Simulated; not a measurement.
## GaN (F-43m): Zn_Ga, q = 0

Wanted: the geometry of Zn_Ga at charge 0 in GaN (F-43m), and the states that it brings. We take a cell of 54 host atoms with 1 Ga taken out and 1 Zn put in.

Program: an electronic-structure code. Level of theory: plane-wave PAW DFT, r2SCAN; relaxation of all atoms of a supercell; PAW set soft_1. Results are calculated unless marked as measured.

## Step 1: The structure

The cell holds 54 atoms: 26 Ga, 27 N and 1 Zn. Its edges and angles: a = 9.542 Å, b = 9.542 Å, c = 9.542 Å, α = 60.0°, β = 60.0°, γ = 60.0°. It derives from GaN (space group F-43m). Nearest the centre at fractional (0.333, 0.667, 0.667): Zn35 at 0.00 Å, N30 at 1.95 Å, N18 at 1.95 Å, N34 at 1.95 Å, N36 at 1.95 Å, Ga33 at 3.18 Å, Ga17 at 3.18 Å, Ga29 at 3.18 Å.

Coordinates:

```xyz
54
Lattice="0.0000 6.7473 6.7473 6.7473 0.0000 6.7473 6.7473 6.7473 0.0000" Properties=species:S:1:pos:R:3 pbc="T T T"
Ga    0.0000    0.0000    0.0000
N     1.1245    1.1245    1.1245
Ga    2.2491    2.2491    0.0000
N     3.3736    3.3736    1.1245
Ga    4.4982    4.4982    0.0000
N     5.6227    5.6227    1.1245
Ga    2.2491    0.0000    2.2491
N     3.3736    1.1245    3.3736
Ga    4.4982    2.2491    2.2491
N     5.6227    3.3736    3.3736
Ga    6.7473    4.4982    2.2491
N     7.8718    5.6227    3.3736
Ga    4.4982    0.0000    4.4982
N     5.6227    1.1245    5.6227
Ga    6.7473    2.2491    4.4982
N     7.8718    3.3736    5.6227
Ga    8.9964    4.4982    4.4982
N    10.1209    5.6227    5.6227
Ga    0.0000    2.2491    2.2491
N     1.1245    3.3736    3.3736
Ga    2.2491    4.4982    2.2491
N     3.3736    5.6227    3.3736
Ga    4.4982    6.7473    2.2491
N     5.6227    7.8718    3.3736
Ga    2.2491    2.2491    4.4982
N     3.3736    3.3736    5.6227
Ga    4.4982    4.4982    4.4982
N     5.6227    5.6227    5.6227
Ga    6.7473    6.7473    4.4982
N     7.8718    7.8718    5.6227
Ga    4.4982    2.2491    6.7473
N     5.6227    3.3736    7.8718
Ga    6.7473    4.4982    6.7473
N     7.8718    5.6227    7.8718
Zn    8.9964    6.7473    6.7473
N    10.1209    7.8718    7.8718
Ga    0.0000    4.4982    4.4982
N     1.1245    5.6227    5.6227
Ga    2.2491    6.7473    4.4982
N     3.3736    7.8718    5.6227
Ga    4.4982    8.9964    4.4982
N     5.6227   10.1209    5.6227
Ga    2.2491    4.4982    6.7473
N     3.3736    5.6227    7.8718
Ga    4.4982    6.7473    6.7473
N     5.6227    7.8718    7.8718
Ga    6.7473    8.9964    6.7473
N     7.8718   10.1209    7.8718
Ga    4.4982    4.4982    8.9964
N     5.6227    5.6227   10.1209
Ga    6.7473    6.7473    8.9964
N     7.8718    7.8718   10.1209
Ga    8.9964    8.9964    8.9964
N    10.1209   10.1209   10.1209
```

Known beforehand: the electronic dielectric constant, 6.00, and the static one, 10.56, computed on the host (DFPT, PBEsol, on the r2SCAN cell), and a cell off the functional's own equilibrium shifts the ionic part.

The cell's shortest repeat is 9.5 Å.

The total moment is held at 1 μB.

## Step 2: Relaxation, r2SCAN

Random displacements of about 0.05 Å break the site symmetry at the start, so that the relaxation can reach a distorted minimum if there is one. Forces are taken on a 2×2×2 shifted mesh. The electron count is odd, so at least one spin is unpaired; this run locks the moment at 1 μB.

File q0_M1.relax/input.yaml:

```yaml
crystal:
  lattice:
    - [0.0, 2.24909694, 2.24909694]
    - [2.24909694, 0.0, 2.24909694]
    - [2.24909694, 2.24909694, 0.0]
  atoms:
    - { symbol: Ga, position: [0.0, 0.0, 0.0] }
    - { symbol: "N", position: [0.25, 0.25, 0.25] }
  supercell: [3, 3, 3]
  defects: [{ substitution: { at: 34, symbol: Zn } }]
basis:
  ecutwfc: 500
  xc_grid: 2
hamiltonian:
  xc: r2scan
  pseudopotentials: { kind: paw, paw: { folder: soft_1 } }
kpoints:
  mp_grid: { grid: [2, 2, 2], shift: [0.5, 0.5, 0.5] }
magnetization:
  spin_polarized: true
  initial_magnetization: 1
  spin_locking: { lock_magnetization: hard }
scf:
  occupations: { method: fixed }
  max_iter: 80
output:
  forces: true
  charged_corrections:
    epsilon: 6.0
    static_epsilon: 10.56
    defect_position: [0.333333, 0.666667, 0.666667]
relax:
  f_tol: 0.02
  max_steps: 60
  random_displacement: { amplitude: 0.05, seed: 4349 }
checkpoint:
  write: "../q0_M1.relax.run"
  compress: false
  write_wavefunctions: false
  write_every: 100000
```

Command:

```bash
$ dft run input.yaml --threads 8 --pin off --max-ram 18841MiB --backend cpu --events-out ev --progress --plain --runs-dir out
```

Numbers of over 12 decimals in the logs are rounded to 6 here.

Log:

```text
[... repeated set-up lines and file paths are left out, and long positions are rounded to six places ...]
Warning: This run holds its total moment fixed (magnetization.spin_locking.lock_magnetization: hard) and mixes its density by anderson or broyden (scf.mixing.algorithm, typed or taken by auto). [...]
Engine: dft, aarch64-unknown-linux-gnu
Pseudopotentials: kind: paw
Pseudopotential: Ga, paw, valence charge 13, recommended cutoff 500 eV (meta_gga), soft_1/Ga.paw
Pseudopotential: N, paw, valence charge 5, recommended cutoff 500 eV (meta_gga), soft_1/N.paw
Pseudopotential: Zn, paw, valence charge 12, recommended cutoff 500 eV (meta_gga), soft_1/Zn.paw
Functional definition: r2SCAN
  parameter k0 = 0.174
  parameter k1 = 0.065
  parameter a1 = 4.9479
  exchange = r2scan_x(k0 = k0, k1 = k1, a1 = a1)
  correlation = r2scan_c
Crystal: 54 atoms, lattice volume = 614.353 Å³
Basis set: ecut = 500 eV, 15593 PW (Γ), exchange–correlation on 144×144×144 points (8 copies of the dense FFT grid, shifted against one another)
Bands: 297, of which v1, the nominal top of the filled ones, is band 243 counted from 1 (242 counted from 0)
Symmetry: 1 space group operations
k-points: 4 of 8 (time reversal used)
Non-local potential: Ga, projectors of the file, l = 0: 2, l = 1: 2, l = 2: 3, l = 3: 1
Non-local potential: N, projectors of the file, l = 0: 2, l = 1: 2, l = 2: 1
Non-local potential: Zn, projectors of the file, l = 0: 2, l = 1: 2, l = 2: 3, l = 3: 1
PAW form: soft (Blöchl's): semilocal exchange-correlation on the pseudo side does not see the compensation charge
PAW frozen core: Ga, regenerated for the run's functional (the file was generated under x = pbe(κ = 0.804, μ = 0.219515), c = pbe(β = 0.066725))
PAW frozen core: N, regenerated for the run's functional (the file was generated under x = pbe(κ = 0.804, μ = 0.219515), c = pbe(β = 0.066725))
PAW frozen core: Zn, regenerated for the run's functional (the file was generated under x = pbe(κ = 0.804, μ = 0.219515), c = pbe(β = 0.066725))
PAW one-centre angular grid: Ga, 590 points (default); XC on 160 Gauss nodes
PAW one-centre angular grid: N, 302 points (default); XC on 160 Gauss nodes
PAW one-centre angular grid: Zn, 590 points (default); XC on 160 Gauss nodes
Initial density: superposition of atomic densities (chi_scale 0.1, normalization cell, long waves kept (reshape's long-wave potential 0.07 eV rms))
Starting moments: Σ|m| = 1 μB on 54 of 54 sites
Initial wavefunctions: pseudopotential atomic-orbital guess
Functional: x = r2scan, c = r2scan; τ floored in thin density (d = 2e-4 eV/Å³)
SCF iter   1: F=—  HF=-112305.989745 eV  |F-HF|=—  |Δ(HF+E_count)|=         —  Δρ=5.73e-2 (↑5.69e-2 ↓5.73e-2)  dr2=6.44e1  dr2_τ=1.88e0  dr2_m=6.41e-2  M=1.000 μB ∫|m|=1.040 μB  β_m=1.20  ethr=3.10e-3  ⟨swp⟩=4.0  Hψ=6478  notcnv=0  defer=402
preconditioner: auto → Resta (q_TF=auto, 2.623 Å⁻¹)  ε∞=4.5  [insulator: Δε(μ)=0.044 eV  Ē_g=17.694 eV  n_scr=168 (ndim 8)  ℏωp=33.0 eV  f_vac=0.000  ε∞_Penn≈4.5]
spin=Collinear: Resta preconditioning applied to the charge; magnetization (m = ρ↑ − ρ↓) channel mixes plain (no charge-response kernel on spin).
SCF iter   2: F=—  HF=-112295.425474 eV  |F-HF|=—  |Δ(HF+E_count)|=    1.06e1  Δρ=3.66e-2 (↑3.66e-2 ↓3.60e-2)  dr2=2.31e1  dr2_τ=9.27e-2  dr2_m=2.19e-3  M=1.000 μB ∫|m|=1.200 μB  β_m=1.20  ethr=3.10e-3  ⟨swp⟩=2.0  Hψ=4183  notcnv=0  defer=405  κ⁻¹=1.0e0(r=1)
SCF iter   3: F=—  HF=-112293.673088 eV  |F-HF|=—  |Δ(HF+E_count)|=    1.75e0  Δρ=1.69e-2 (↑1.63e-2 ↓1.69e-2)  dr2=3.70e0  dr2_τ=2.20e-2  dr2_m=2.25e-3  M=1.000 μB ∫|m|=1.240 μB  β_m=1.20  ethr=3.10e-3  ⟨swp⟩=2.0  Hψ=3927  notcnv=0  defer=405  κ⁻¹=7.7e-2(r=2)
SCF iter   4: F=—  HF=-112293.671065 eV  |F-HF|=—  |Δ(HF+E_count)|=   2.02e-3  Δρ=9.29e-3 (↑9.29e-3 ↓9.09e-3)  dr2=1.15e0  dr2_τ=1.14e-2  dr2_m=3.44e-4  M=1.000 μB ∫|m|=1.212 μB  β_m=1.20  ethr=7.63e-4  ⟨swp⟩=2.0  Hψ=2609  notcnv=0  defer=419  κ⁻¹=1.0e-2(r=3)
SCF iter   5: F=—  HF=-112293.616091 eV  |F-HF|=—  |Δ(HF+E_count)|=   5.50e-2  Δρ=2.41e-3 (↑2.41e-3 ↓2.19e-3)  dr2=5.98e-2  dr2_τ=4.83e-4  dr2_m=1.31e-3  M=1.000 μB ∫|m|=1.200 μB  β_m=1.20  ethr=2.38e-4  ⟨swp⟩=3.0  Hψ=3917  notcnv=0  defer=419  κ⁻¹=4.6e-4(r=4)
SCF iter   6: F=—  HF=-112293.641130 eV  |F-HF|=—  |Δ(HF+E_count)|=   2.50e-2  Δρ=1.85e-3 (↑1.76e-3 ↓1.85e-3)  dr2=3.43e-2  dr2_τ=2.11e-4  dr2_m=7.48e-5  M=1.000 μB ∫|m|=1.208 μB  β_m=1.20  ethr=1.23e-5  ⟨swp⟩=2.0  Hψ=2650  notcnv=0  defer=420  κ⁻¹=2.3e-4(r=5)
SCF iter   7: F=—  HF=-112293.666899 eV  |F-HF|=—  |Δ(HF+E_count)|=   2.58e-2  Δρ=6.49e-4 (↑6.49e-4 ↓6.48e-4)  dr2=5.44e-3  dr2_τ=5.16e-5  dr2_m=2.34e-4  M=1.000 μB ∫|m|=1.216 μB  β_m=1.20  ethr=7.08e-6  ⟨swp⟩=2.0  Hψ=3767  notcnv=0  defer=420  κ⁻¹=6.0e-5(r=6)
SCF iter   8: F=—  HF=-112293.668138 eV  |F-HF|=—  |Δ(HF+E_count)|=   1.24e-3  Δρ=3.21e-4 (↑2.42e-4 ↓3.21e-4)  dr2=1.27e-3  dr2_τ=1.03e-5  dr2_m=2.55e-5  M=1.000 μB ∫|m|=1.212 μB  β_m=1.20  ethr=1.12e-6  ⟨swp⟩=2.0  Hψ=4007  notcnv=0  defer=420  κ⁻¹=4.9e-5(r=7)
SCF iter   9: F=—  HF=-112293.668052 eV  |F-HF|=—  |Δ(HF+E_count)|=   8.52e-5  Δρ=1.19e-4 (↑1.18e-4 ↓1.19e-4)  dr2=1.43e-4  dr2_τ=1.76e-6  dr2_m=2.43e-6  M=1.000 μB ∫|m|=1.210 μB  β_m=1.20  ethr=2.61e-7  ⟨swp⟩=2.0  Hψ=3190  notcnv=0  defer=420  κ⁻¹=3.3e-6(r=8)
SCF iter  10: F=—  HF=-112293.668285 eV  |F-HF|=—  |Δ(HF+E_count)|=   2.33e-4  Δρ=8.05e-5 (↑7.85e-5 ↓8.05e-5)  dr2=6.16e-5  dr2_τ=6.63e-7  dr2_m=3.46e-7  M=1.000 μB ∫|m|=1.210 μB  β_m=1.20  ethr=2.94e-8  ⟨swp⟩=2.0  Hψ=3817  notcnv=0  defer=420  κ⁻¹=1.6e-6(r=8)
SCF iter  11: F=—  HF=-112293.668476 eV  |F-HF|=—  |Δ(HF+E_count)|=   1.91e-4  Δρ=3.21e-5 (↑3.21e-5 ↓2.92e-5)  dr2=9.93e-6  dr2_τ=9.44e-8  dr2_m=1.53e-7  M=1.000 μB ∫|m|=1.210 μB  β_m=1.20  ethr=2.06e-9  ⟨swp⟩=2.0  Hψ=8229  notcnv=0  κ⁻¹=2.1e-6(r=8)
SCF iter  12: F=-112293.668502 eV  HF=-112293.668497 eV  |F-HF|=5.40e-6  |Δ(HF+E_count)|=   2.05e-5  Δρ=1.90e-5 (↑1.73e-5 ↓1.90e-5)  dr2=3.42e-6  dr2_τ=3.14e-8  dr2_m=4.50e-8  M=1.000 μB ∫|m|=1.210 μB  ethr=2.05e-9  ⟨swp⟩=3.0  Hψ=6288  notcnv=0
SCF 1 converged in 12 iterations: F = -112293.668502 eV  dr2 = 3.42e-6
  greatest PAW one-centre occupation: 0.994 electrons in one spin orbital (limit 2), on the Ga atom at site 20 (counted from 0), in its partial waves of l = 2
relax step   1: F+E_penalty+E_count = -112293.66850223 eV  Δ(F+E_penalty+E_count) = +0.000e0 eV  max|allowed force component| = 1.622e0 eV/Å  Δτ_max = 0.0000 Å  (12 SCF iters, dr2 threshold 1.00e-5 eV, accepted)
[... the SCF cycles and remarks between the steps are left out from here to the last step ...]
relax step   2: F+E_penalty+E_count = -112294.59779572 eV  Δ(F+E_penalty+E_count) = -9.293e-1 eV  max|allowed force component| = 8.099e-1 eV/Å  Δτ_max = 0.0448 Å  (9 SCF iters, dr2 threshold 1.00e-4 eV, accepted)
relax step   3: F+E_penalty+E_count = -112294.94863617 eV  Δ(F+E_penalty+E_count) = -3.508e-1 eV  max|allowed force component| = 2.048e-1 eV/Å  Δτ_max = 0.0443 Å  (9 SCF iters, dr2 threshold 4.10e-5 eV, accepted)
relax step   4: F+E_penalty+E_count = -112294.95663933 eV  Δ(F+E_penalty+E_count) = -8.003e-3 eV  max|allowed force component| = 6.789e-2 eV/Å  Δτ_max = 0.0146 Å  (8 SCF iters, dr2 threshold 2.68e-6 eV, accepted)
relax step   5: F+E_penalty+E_count = -112294.95744674 eV  Δ(F+E_penalty+E_count) = -8.074e-4 eV  max|allowed force component| = 1.932e-2 eV/Å  Δτ_max = 0.0054 Å  (9 SCF iters, accepted)
relax step   6: F+E_penalty+E_count = -112294.95754146 eV  Δ(F+E_penalty+E_count) = -9.473e-5 eV  max|allowed force component| = 4.477e-3 eV/Å  Δτ_max = 0.0027 Å  (8 SCF iters, accepted)
relax step   7: F+E_penalty+E_count = -112294.95754697 eV  Δ(F+E_penalty+E_count) = -5.509e-6 eV  max|allowed force component| = 1.018e-3 eV/Å  Δτ_max = 0.0005 Å  (6 SCF iters, accepted)
relax step   8: F+E_penalty+E_count = -112294.95754729 eV  Δ(F+E_penalty+E_count) = -3.136e-7 eV  max|allowed force component| = 5.525e-4 eV/Å  Δτ_max = 0.0001 Å  (5 SCF iters, accepted)
SCF iter   1: F=—  HF=-112294.957547 eV  |F-HF|=—  |Δ(HF+E_count)|=         —  Δρ=7.46e-6 (↑3.52e-6 ↓7.46e-6)  dr2=4.03e-7  dr2_τ=7.23e-8  dr2_m=6.35e-8  M=1.000 μB ∫|m|=1.218 μB  β_m=1.20  ethr=3.65e-10  ⟨swp⟩=4.0  Hψ=5291  notcnv=0  defer=410
SCF iter   2: F=—  HF=-112294.957547 eV  |F-HF|=—  |Δ(HF+E_count)|=   1.84e-7  Δρ=7.12e-6 (↑3.23e-6 ↓7.12e-6)  dr2=4.98e-7  dr2_τ=2.20e-9  dr2_m=3.08e-8  M=1.000 μB ∫|m|=1.218 μB  β_m=1.20  ethr=8.30e-11  ⟨swp⟩=2.0  Hψ=4436  notcnv=0  defer=410  κ⁻¹=1.0e0(r=1)
SCF iter   3: F=—  HF=-112294.957547 eV  |F-HF|=—  |Δ(HF+E_count)|=   6.84e-9  Δρ=6.31e-6 (↑3.23e-6 ↓6.31e-6)  dr2=4.18e-7  dr2_τ=1.36e-9  dr2_m=1.89e-8  M=1.000 μB ∫|m|=1.218 μB  β_m=1.20  ethr=8.30e-11  ⟨swp⟩=1.5  Hψ=2847  notcnv=0  defer=410  κ⁻¹=6.2e-2(r=2)
SCF iter   4: F=—  HF=-112294.957547 eV  |F-HF|=—  |Δ(HF+E_count)|=   1.63e-8  Δρ=2.22e-6 (↑2.22e-6 ↓1.77e-6)  dr2=4.85e-8  dr2_τ=4.14e-10  dr2_m=1.57e-9  M=1.000 μB ∫|m|=1.218 μB  β_m=1.20  ethr=2.06e-11  ⟨swp⟩=2.1  Hψ=7799  notcnv=0  κ⁻¹=3.0e-3(r=3)
SCF iter   5: F=-112294.957547 eV  HF=-112294.957547 eV  |F-HF|=1.30e-9  |Δ(HF+E_count)|=   2.19e-8  Δρ=9.34e-7 (↑7.02e-7 ↓9.34e-7)  dr2=9.04e-9  dr2_τ=7.40e-11  dr2_m=3.81e-10  M=1.000 μB ∫|m|=1.218 μB  ethr=1.00e-11  ⟨swp⟩=3.1  Hψ=6197  notcnv=0
SCF 9 converged in 5 iterations: F = -112294.957547 eV  dr2 = 9.04e-9
relax step   9: F+E_penalty+E_count = -112294.95754745 eV  Δ(F+E_penalty+E_count) = -1.594e-7 eV  max|allowed force component| = 5.341e-4 eV/Å  Δτ_max = 0.0001 Å  (5 SCF iters, accepted)
NSCF: frozen V_eff on 4 k-points
the band table was solved once a step of the walk had ended and its energy, with any forces and stress, was formed, with the checks that follow a solve (9283 applications of the Hamiltonian). They found nothing against the state; [...]
iter 1 solved again at ethr=1.88e-12 eV; its pass at ethr=3.10e-3 eV (dr2=9.12e-9 eV) is discarded
SCF iter   1: F=—  HF=-112294.957547 eV  |F-HF|=—  |Δ(HF+E_count)|=         —  Δρ=9.34e-7 (↑7.03e-7 ↓9.34e-7)  dr2=9.04e-9  dr2_τ=7.38e-11  dr2_m=3.79e-10  M=1.000 μB ∫|m|=1.218 μB  β_m=1.20  ethr=1.88e-12  ⟨swp⟩=2.0  Hψ=7857  notcnv=0
SCF iter   2: F=-112294.957547 eV  HF=-112294.957547 eV  |F-HF|=1.72e-9  |Δ(HF+E_count)|=  3.49e-10  Δρ=7.73e-7 (↑5.70e-7 ↓7.73e-7)  dr2=7.52e-9  dr2_τ=2.18e-11  dr2_m=1.65e-10  M=1.000 μB ∫|m|=1.218 μB  ethr=1.86e-12  ⟨swp⟩=2.0  Hψ=4348  notcnv=0
SCF 10 converged in 2 iterations: F = -112294.957547 eV  dr2 = 7.52e-9
NSCF: frozen V_eff on 4 k-points
the band table was solved once a step of the walk had ended and its energy, with any forces and stress, was formed, with the checks that follow a solve (7197 applications of the Hamiltonian). They found nothing against the state; [...]
SCF converged after 2 iterations
Stability not checked: this state was not tested for a lower state beside it, because the mixer in use, unlike msr1, does not test its closes by its own steps (another_mixer; see scf.mixing.algorithm and scf.lower_state_search)
Magnetization: 1.0000 μB (243.0000 up, 242.0000 down)
Absolute magnetization: 1.2204 μB (∫|ρ↑−ρ↓|, with the PAW one-centre terms)
Spin contamination: 0.0029 ħ² per cell (⟨S²⟩ above its minimum at these occupations)
Per-site moments (μB) at R_I (Å): [(0.000171108, 0.803374), (0.00743381, 0.803834), (0.000154346, 0.803056), [... 51 left out ...]
Free energy (F): -112294.957547 eV
Harris-Foulkes:  -112294.957547 eV  (|F-HF|=1.72e-9)
Internal energy: -112294.957547 eV  (E = F + TS)
E sigma→0 (E₀):  -112294.957547 eV
Fermi energy:    9.530761 (↑ 9.367166, ↓ 9.530761) eV
--- Per-component energies (eV) ---
  E_band       = -360.797952
  E_kinetic    = 6525.735532
  E_local      = -38780.173026  (includes V_loc(G=0)·N_el)
  E_nonlocal   = -517.865432
  E_hartree    = 24094.020738
  E_xc         = -3140.430299
  E_vxc        = -3774.689169  (∫ρ·V_xc dr)
  E_paw        = -57720.176789  (= ΣΔE_a)
  E_vpaw       = -12207.969040  (= ΣTr[D̂ρ^β])
  E_aug_tail   = 0.000519  (compensation charges beyond the density's cutoff)
  E_vtau       = 206.121214  (kinetic-family band-sum trace: ∫τ·v_τ [+ j·A + Jᵃ·Aᵃ] dr)
  E_ewald      = -42738.108225
  E_core_change = -17.960565  (= ΣΔE_core)
  E_smearing   = -0.000000  (= −TS)
  E_closure    = 0.000000  (closes the sum)
  Σ components = -112294.957547   (vs F -112294.957547, Δ=0.00e0)
--- Forces (eV/Å), atoms counted from 1 ---
  atom   1  Ga     0.00005142    -0.00024677    -0.00016255
  atom   2  N     -0.00003095    -0.00009818    -0.00011680
  [... 14 atoms left out ...]
  atom  17  Ga     0.00029296    -0.00004866    -0.00023697
  atom  18  N     -0.00019860    -0.00007389     0.00015082
  [... 6 atoms left out ...]
  atom  25  Ga     0.00038991    -0.00020200    -0.00011552
  [... 3 atoms left out ...]
  atom  29  Ga    -0.00007255    -0.00008188    -0.00026612
  atom  30  N     -0.00043531    -0.00012112     0.00017639
  [... 2 atoms left out ...]
  atom  33  Ga    -0.00012442    -0.00021385    -0.00027908
  atom  34  N     -0.00048827    -0.00006993     0.00015566
  atom  35  Zn     0.00051959    -0.00003281    -0.00053720
  atom  36  N     -0.00029985    -0.00024238    -0.00007380
  [... 10 atoms left out ...]
  atom  47  Ga     0.00003160    -0.00009087    -0.00031058
  [... 7 atoms left out ...]
  max |Σ_I F_I| component: 7.95e-3 eV/Å
--- Band table (eV; the first three rows and the last of 8) ---
  k-point 0 ↑: bands = ["-7.3294", "-6.8555", "-6.6623", "-6.6619", [... 289 left out ...] "18.7690", "18.8687", "19.0248", "20.1257"]
  k-point 1 ↑: bands = ["-7.1437", "-6.9807", "-6.8367", "-6.7363", [... 289 left out ...] "18.4379", "18.7815", "19.1806", "19.3432"]
  [... further k-points left out ...]
--- Relaxed structure (9 steps of the walk, 9 accepted, 0 SCFs on fresh bases) ---
  F+E_penalty+E_count = -112294.95754745 eV   max|allowed force component| = 5.341e-4 eV/Å
  atoms:
    - { symbol: Ga, position: [0.001288, -0.000132, 6.853922101984137e-5] }
    - { symbol: N, position: [0.084489, 0.083390, 0.083462] }
    [... 14 atoms left out ...]
    - { symbol: Ga, position: [0.001254, 0.666883, 0.666949] }
    - { symbol: N, position: [0.076832, 0.751757, 0.752670] }
    [... 6 atoms left out ...]
    - { symbol: Ga, position: [0.334075, 0.334496, -0.000255] }
    [... 3 atoms left out ...]
    - { symbol: Ga, position: [0.334355, 0.333572, 0.666720] }
    - { symbol: N, position: [0.419974, 0.408551, 0.752478] }
    [... 2 atoms left out ...]
    - { symbol: Ga, position: [0.334634, 0.666932, 0.333607] }
    - { symbol: N, position: [0.420217, 0.751808, 0.409283] }
    - { symbol: Zn, position: [0.334891, 0.668206, 0.667043] }
    - { symbol: N, position: [0.419940, 0.752064, 0.752334] }
    [... 10 atoms left out ...]
    - { symbol: Ga, position: [0.667341, 0.334592, 0.666408] }
    [... 7 atoms left out ...]
```

Wall time 8.9 min (8 threads of Arm Neoverse V2, shared host); peak memory 8.6 GiB; 65 min of CPU time.

The steps of the relaxation:

```csv
step,energy less that of the first step (eV),largest force component (eV/Å)
1,0.0000,1.6221
2,-0.9293,0.8099
3,-1.2801,0.2048
4,-1.2881,0.0679
5,-1.2889,0.0193
6,-1.2890,0.0045
7,-1.2890,0.0010
8,-1.2890,0.0006
9,-1.2890,0.0005
```

The atoms that moved most (Å, from the sites as typed, ahead of the random displacement, the mean shift of all atoms taken out):

```csv
atom,dx,dy,dz,length
N30,-0.039,0.031,-0.040,0.064
N18,0.029,-0.034,-0.040,0.060
N34,-0.039,-0.034,0.028,0.059
N36,0.028,0.030,0.028,0.050
Zn35,0.012,0.005,0.013,0.018
Ga31,-0.004,-0.006,0.010,0.012
Ga53,0.010,-0.006,-0.003,0.012
Ga23,-0.005,0.009,-0.004,0.011
```

The largest force component ends at 0.0005 eV/Å, within the tolerance of 0.02 eV/Å. The energy fell by 1.29 eV, counted from the randomly displaced start.

Neighbours of Zn35 at the end:

```csv
atom,distance (Å)
N36,1.980
N34,2.008
N18,2.011
N30,2.023
Ga23,3.157
Ga53,3.162
Ga31,3.163
Ga21,3.166
Ga5,3.167
Ga51,3.174
Ga13,3.176
Ga47,3.178
Ga25,3.180
Ga33,3.189
Ga17,3.190
Ga29,3.197
```

## Step 3: Results

| Quantity | Value |
| --- | --- |
| charge | 0 |
| total moment | 1.00 μB, locked in the input |
| energy gained in the first finished relaxation of this state as set up | 1.29 eV, from the randomly displaced start |
| largest displacement from the ideal sites | 0.06 Å |
| neighbours of Zn35 | N 1.98, N 2.01, N 2.01, N 2.02, Ga 3.16, Ga 3.16, Ga 3.16, Ga 3.17, Ga 3.17, Ga 3.17, Ga 3.18, Ga 3.18, Ga 3.18, Ga 3.19 Å |
| move of Zn35 off its site | 0.02 Å |

At charge 0 the cell relaxes by 1.29 eV from its start (a figure that depends in part on that start) in its first finished relaxation; after the last one (r2SCAN) atoms stand up to 0.06 Å from the ideal sites. The energy fell by 1.289 eV from the randomly displaced start; against the sites as typed, N30 ends farthest off, by 0.06 Å, once the mean shift is taken out. The character of the states at the filling edge was not obtained, because no run with that analysis finished for this charge. What this leaves open: r2SCAN makes the gap too small and tends to spread out bound carriers.

[Logs are printed without paths, hosts, clocks, repeated set-up lines and the standing remarks that a program may print on its own settings, such as how far it seeks lower states.]

[Hosts, paths, dates, database ids (printed as entryN), source tags and the programs' standing remarks are cut or masked in the printed files.]

[A defect's name tells the site on which it was built; relaxed atoms can leave that site.]

[For some hosts the program warned that the k-mesh of the response run may be too coarse for force constants and the static dielectric constant; such warnings are not shown here.]
